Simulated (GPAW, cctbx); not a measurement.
# Si2Sb: deformation density and structure factors from DFT

Aim: compute the bonding part of the density of Si2Sb, find which reflections carry it, and see how it biases an ordinary refinement.

The cell comes from substitution in a known structure type and wasn't matched to any measured phase. All numbers below are calculated.

### 1. Relax the structure

The density hangs on the geometry, so cell and atoms are relaxed first, with the symmetry held. The cutoff is set higher than for the density because stress converges slowly with plane waves.

Settings: GPAW 26.7.0, PBE, 570 eV, 3×3×2 k-points (along the axes of the calculation cell), Fermi–Dirac width 0.05 eV, BFGS to 0.03 eV/Å.

```text
cell
1.0
     5.084000000    0.000000000    0.000000000
    -2.542000000    4.402873153    0.000000000
     0.000000000    0.000000000    7.017000000
Sb Si
3 6
Direct
0.000000000 0.500000000 0.166666667
0.500000000 0.500000000 0.833333333
0.500000000 0.000000000 0.500000000
0.335400000 0.167700000 0.166666667
0.167700000 0.832300000 0.833333333
0.832300000 0.664600000 0.500000000
0.664600000 0.832300000 0.166666667
0.832300000 0.167700000 0.833333333
0.167700000 0.335400000 0.500000000
```

```console
$ OMP_NUM_THREADS=1 mpirun -n 4 gpaw python run.py > gpaw.log
```

```text
BFGS:    0      -39.270873        1.912179
BFGS:    1      -39.370235        1.788237
BFGS:    2      -39.806304        1.167501
BFGS:    3      -40.092442        0.716873
...
BFGS:   14      -40.675904        0.184360
BFGS:   15      -40.698313        0.150906
BFGS:   16      -40.707409        0.029000
cell  5.3782 5.3782 7.4416  90.00 90.00 120.00
volume 186.414 A^3, largest force 0.025 eV/A, largest stress 0.22 GPa
```

The cell moved far, while the k-mesh and basis were chosen for the start, so the final shape may be somewhat biased.

After 16 steps the volume has changed by +18.7 % and the energy by -1.437 eV; the largest stress left is 0.22 GPa. It took 3 min on 4 cores of Intel(R) Xeon(R) Platinum 8488C (Sapphire Rapids) (shared host), peak memory 1.3 GiB.

Relaxed structure: P6_222 (no. 180), a = 5.3782 Å, b = 5.3782 Å, c = 7.4416 Å, α = 90.00°, β = 90.00°, γ = 120.00°.

| atom | mult. | x | y | z |
| --- | --- | --- | --- | --- |
| Sb1 | 3 | 0 | 1/2 | 1/6 |
| Si1 | 6 | 0.2635 | 0.1318 | 1/6 |

### 2. The all-electron density

X-rays see the whole electron density, so the PAW density is rebuilt with its core regions. Subtracting spherical free atoms from the same code cancels the cores and leaves the deformation density Δρ, the part due to bonding.

Settings: PBE, 450 eV, 4×4×3 k-points (along the axes of the calculation cell), Fermi–Dirac width 0.05 eV; primitive cell of 9 atoms.

```console
$ OMP_NUM_THREADS=1 mpirun -n 4 gpaw python run.py > gpaw.log
```

```text
|iter:   1|       0s |  -40.135980 | +0.78 |       |
|iter:   2|       2s |  -40.279771 | -0.80 | -1.39 |
|iter:   3|       3s |  -40.820364 | -0.78 | -1.43 |
...
|iter:   9|       9s |  -39.879959c| -6.01 | -3.96 |
|iter:  10|      11s |  -39.879960c| -6.95 | -4.61c|
|iter:  11|      11s |  -39.879960c| -7.61c| -5.05c|
```

```text
grid (54, 54, 80)  electrons 237.000  moved by bonding 1.015 e
deformation density beyond 0.5 A of the nuclei: max 0.102, min -0.050 e/A^3
atom        x       y       z   Voronoi charge  moment
Sb1    0.0000  0.5000  0.1667      0.138       0.00
Sb2    0.5000  0.5000  0.8333      0.138       0.00
Sb3    0.5000  0.0000  0.5000      0.138       0.00
Si4    0.2635  0.1318  0.1667     -0.069       0.00
Si5    0.1318  0.8682  0.8333     -0.069       0.00
Si6    0.8682  0.7365  0.5000     -0.069       0.00
Si7    0.7365  0.8682  0.1667     -0.069       0.00
Si8    0.8682  0.1318  0.8333     -0.069       0.00
Si9    0.1318  0.2635  0.5000     -0.069       0.00
mean inner potential of superposed free atoms 17.364 V
total magnetic moment 0.000 muB
```

Deformation density in a plane through the shortest contact of the Si atom at the origin, in 0.01 e/Å³ (clipped at ±99); x from -1.6 to 4.1 Å, y from 2.4 down to -2.4 Å:

```text
  0   0   0  -1  -2   .   .  -4  -3   0   1  -2  -2  -1  -2  -1
  0   0   0   0   0  -1  -3  -4  -2   0   0  -1  -2  -2  -2  -3
  0   0   0   1   3   2   1  -1   0   0   0   1   1   0  -1  -2
 -1   0   0   1   3   3   2   1   0  -1  -1   1   2   2   1   0
  0   0   0   0  -1  -1   0   2   2  -1  -4  -2   1   2   1   0
  0   0   0  -1   .  -3   0   6   6   0  -4   .  -1   1   1   0
  1   1   0  -1   .   .   2   9   9   2   .   .  -1   0   1   1
  0   0   0  -1   .  -3   0   6   6   0  -4   .  -1   1   1   0
  0   0   0   0  -1  -1   0   2   2  -2  -4  -2   1   2   1   0
  0   0   0   1   3   3   2   1   0  -1  -1   1   2   2   1   0
  0   0   0   1   3   2   1  -1   0   0   0   1   1   0  -1  -2
  0   0   0   0   0  -1  -3  -4  -2   0   0  -1  -2  -2  -2  -3
  0   0   0  -1  -2   .   .  -4  -3   0   1  -2  -2  -1  -2  -1
```

Atoms in or within 0.15 Å of the plane: Si (0.0, 0.0), Si (2.5, 0.0) Å. Dots mark points within about 0.45 Å of a nucleus; large values next to them are atomic features.

Si gains most (-0.07 e) and Sb loses most (+0.14 e), which isn't the order of electronegativity: valence and coordination count too, and Voronoi cells cut space at the midplane whatever the atoms' sizes. Such charges fall far short of formal ones, since overlapping free atoms already put density on their neighbours. Along the shortest contact from the Si atom at the map's origin, Si–Si at 2.45 Å, Δρ is +0.10 e/Å³ at the midpoint: a bond charge, the mark of covalency. At the midpoints of other shortest contacts it is +0.01 (Sb–Si, 2.96 Å) e/Å³. Point values carry grid noise of about 0.01 e/Å³. The run needed 11 iterations, 20 s.

### 3. From the density to structure factors

The Fourier components of Δρ, added to those of the free atoms, give the static X-ray structure factors; the Mott–Bethe relation turns them into the Fourier components V of the potential that fast electrons feel.

```text
static structure factors of the conventional cell: F in electrons, V (Mott-Bethe) in volts
   h  k  l      d  |F| table  |F| free   |F| DFT   change   |V| free  |V| DFT  change %
   1  0  0  4.6577    16.549    16.501    16.210   -0.291     0.538    0.383    -28.8
   1  0  1  3.9481    73.791    73.780    73.631   -0.149     2.646    2.703      2.2
   1  0  2  2.9071    69.728    69.721    69.662   -0.059     2.278    2.291      0.5
   1  1  0  2.6891    53.395    53.435    53.310   -0.126     2.466    2.489      0.9
   1  1  1  2.5290   117.001   117.092   116.981   -0.110     5.514    5.531      0.3
   0  0  3  2.4805   180.459   180.598   180.340   -0.258     8.533    8.572      0.5
   2  0  0  2.3288    98.528    98.521    98.627    0.106     2.952    2.937     -0.5
   2  0  1  2.2225    16.644    16.663    16.534   -0.129     1.040    1.055      1.5
   1  0  3  2.1894    16.011    15.992    15.970   -0.023     0.059    0.056     -4.5
   1  1  2  2.1795   111.328   111.370   110.995   -0.375     4.763    4.807      0.9
   2  0  2  1.9740    15.879    15.884    15.730   -0.154     0.895    0.910      1.7
   1  1  3  1.8233    46.738    46.728    46.509   -0.219     1.682    1.700      1.1
   2  1  0  1.7604    50.616    50.599    50.332   -0.267     1.847    1.868      1.1
   1  0  4  1.7277    59.293    59.280    59.404    0.124     1.571    1.562     -0.6
```

The largest X-ray change is -0.38 e on 112, 0.3 % of |F|. For electrons V goes as (Z − F)/g², so a change of F counts against Z − F, which is small at low angle and wherever the atoms' terms cancel: |V| of 100 moves by -28.8 % (0.54 to 0.38 V) against -1.8 % in |F|. The last three rows still change by up to 0.27 e; the table stops while the angles are still low. The tabulated Hartree–Fock atoms differ from the free DFT atoms by up to 0.14 e, so the choice of reference atom matters too.

### 4. Which functional?

The same geometry is run with other functionals, to see whether the bonding signal is larger than the spread between approximations. Free atoms are LDA for LDA and PBE otherwise. Any other changed setting is in the row's label.

```csv
run,ΔF 112 (e),ΔF 100 (e),ΔF 003 (e),q(Si) (e),moved (e),time
PBE,-0.375,-0.291,-0.258,-0.069,1.015,20 s
LDA,-0.372,-0.285,-0.236,-0.061,0.960,22 s
revPBE,-0.392,-0.290,-0.292,-0.072,1.084,22 s
```

At the base's settings ΔF(112) spans -0.392 to -0.372 e, a spread of 5 % of the PBE value; over the three listed reflections the spread is at most 22 %, so sign and size hold across the functionals. Times are from shared hosts.

### 5. Refining ordinary atoms against data with bonding

Routine crystallography fits spherical atoms. To see the bias, intensities are simulated from tabulated atoms plus the DFT change ΔF, so that bonding alone can misfit (12186 reflections of the full sphere, merged to the counts below, to 0.4 Å, 1.5 % proportional noise plus counting noise, assumed isotropic U as listed, Δρ smeared by the mean U) and refined with cctbx over different ranges.

```csv
range,data,R1,GooF,U Sb1 (true 0.0075),U Si1 (true 0.0116),largest shift (Å),"Δρ max, min (e/Å³)"
all data,1029,0.0054,0.99,0.0075,0.0116,0.0001,"0.24, -0.26"
"low resolution, d > 0.84",112,0.0035,1.09,0.0074,0.0115,0.0002,"0.14, -0.09"
"high order, d < 0.75",870,0.0062,0.97,0.0075,0.0116,0.0001,"0.21, -0.24"
"occupancies free, d > 0.7",196,0.0036,1.05,0.0075,0.0116,0.0001,"0.16, -0.11"
```

With all data GooF is 0.99, so at this noise the bonding hardly shows; the top residual peak, near noise level, lies 1.56 Å from Sb and 1.75 Å from Si. No U is off by more than 3 s.u. at low resolution. With Sb1 held at 1 and the scale free, the other occupancies refine to Si1 1.000(0.002), within three s.u. of full.

### 6. Answer

Bonding moves 1.01 e in the primitive cell of Si2Sb and changes the structure factors of the conventional cell in the table above by at most 0.38 e (112, 0.3 %), and among reflections above 2 % of the strongest by up to 1.8 % (100). The shortest bond, Si–Si, has Δρ = +0.10 e/Å³ at its midpoint, a covalent bond charge. At the base's settings ΔF(112) spans -0.392 to -0.372 e, a spread of 5 % of the PBE value; over the three listed reflections the spread is at most 22 %, so sign and size hold across the functionals. With all data GooF is 0.99, so at this noise the bonding hardly shows. Limits: static density, frozen cores, no spin–orbit coupling.

[Outputs are excerpts: Python notices, other lines and further rows are left out; steps that failed or that the build refused (PBEsol, TPSS) are not shown.]

[Logs are printed without paths, hosts, clocks, repeated set-up lines and the standing remarks that a program may print on its own settings, such as how far it seeks lower states.]
